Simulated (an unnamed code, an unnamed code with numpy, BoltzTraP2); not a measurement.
## SiGeC2 (invented, CuAu-ordered zincblende type): hole mobility, acoustic against temperature, fitted and tested on a withheld row

System: SiGeC2 (invented, CuAu-ordered zincblende type), 1 Si, 1 Ge and 2 C in the cell, space group P-4m2. Cell as run: a = 3.156, b = 3.156, c = 4.453 Å, angles 90.0, 90.0, 90.0°, 4 atoms. From the study “SiGeC2 (invented, CuAu-ordered zincblende type): polar coupling, polarons and model mobilities”.

Method: DFT PBEsol, scalar-relativistic, plane waves, PAW (unnamed code). Settings shared by all rows: cutoff 420 eV. The relaxation-time mobilities include in-scattering, computed again from the inputs after a first pass without it. The continuum model cannot tell whether a carrier traps itself on a few atoms, as holes do in many halides and oxides. Two models stand side by side: the polaron model dresses the carrier and counts polar modes alone, while the relaxation-time model keeps the bare mass and adds acoustic and impurity scattering, so their mobilities need not agree. Hellwarth's formula also reads low where kT is well under the phonon energy, by about 3kT/2ħω. These are closed-form models on parabolic, isotropic bands, good for trends.

Models at n = N_ionised = 1e16 cm^-3; no intervalley or optical deformation scattering.

The table, with one value held back:

```
temperature (K)  hole mobility, acoustic (cm²/Vs)
            100                             22200
            150                             12100
            200                                 ?
            300                              4270
            400                              2770
            500                              1990
            700                              1200
```

Fit the rows given and predict the hole mobility, acoustic at temperature = 200 K.

**Law.** Phonon-limited mobilities often follow a power of the temperature over a limited range, a straight line of ln μ against ln T. Only rows from 200 K up are used. In symbols, ln μ = c0 + c1 ln T, with hole mobility, acoustic in cm²/Vs.

**Fit.** Least squares on 4 rows: the means are 6.11525 for ln T and 7.743 for ln μ; the sums about the means are Sxx = 0.384441 and Sxy = -0.575519. So c1 = Sxy/Sxx = -1.497 and c0 = 7.743 − c1 × 6.11525 = 16.898.

```
temperature (K)    ln T    ln μ  computed     fit  computed − fit
            300  5.7038  8.3594      4270  4270.2            -0.2
            400  5.9915  7.9266      2770  2775.9            -5.9
            500  6.2146  7.5959      1990  1987.7             2.3
            700  6.5511  7.0901      1200  1201.1            -1.1
```

The exponent is c1 = -1.5, so μ goes as T^-1.5 over this range. This recovers the T^(−3/2) law that the deformation-potential formula has built in.

**Prediction.** At temperature = 200 K, ln T = 5.2983, the fit gives ln μ = 8.9664, so the law predicts 7835.7 cm²/Vs. The computed value is 7850 cm²/Vs, 14.3 above the prediction (0.2 % of it). The row lies beyond the fitted rows, so this is an extrapolation.

Measured cost of this study's runs, whether or not they are used above (PBEsol, SiGeC2, 4 atoms), all on 2 threads of Arm Neoverse V2, shared host:

| program | run | k-mesh | cutoff | dense mesh | runs | wall time |
| --- | --- | --- | --- | --- | --- | --- |
| unnamed code | SCF | 6×6×4 | 420 eV | – | 1 | 1.1 s |
| unnamed code | cell relaxation | 6×6×4 | 420 eV | – | 1 | 5.7 s |
| unnamed code | cell relaxation | 8×8×6 | 420 eV | – | 2 | 6.2 to 8.4 s each |
| unnamed code | SCF, dense-mesh levels and bands, from a saved state | 8×8×6 | 420 eV | 18×18×14 | 1 | 16 s |
| unnamed code | SCF and states at listed k-points, from a saved state | 8×8×6 | 420 eV | – | 3 | 3.3 to 7.8 s each |
| BoltzTraP2 | BoltzTraP2 interpolation and integration | – | – | 18×18×14 | 1 | 5.8 s |
| unnamed code | relaxation of atoms and states at listed k-points | 8×8×6 | 420 eV | – | 6 | 4.9 to 19 s each |
| unnamed code | SCF | 8×8×6 | 420 eV | – | 1 | 3 s |
| unnamed code | DFPT phonons | 8×8×6 | 420 eV | – | 1 | 74 s |

[Launcher and loader lines and one remark on files are left out of these logs.]

[Logs are printed without paths, hosts, clocks, repeated set-up lines and the standing remarks that a program may print on its own settings, such as how far it seeks lower states.]

[Hosts, paths, dates, database ids (printed as entryN), source tags and the programs' standing remarks are cut or masked in the printed files.]
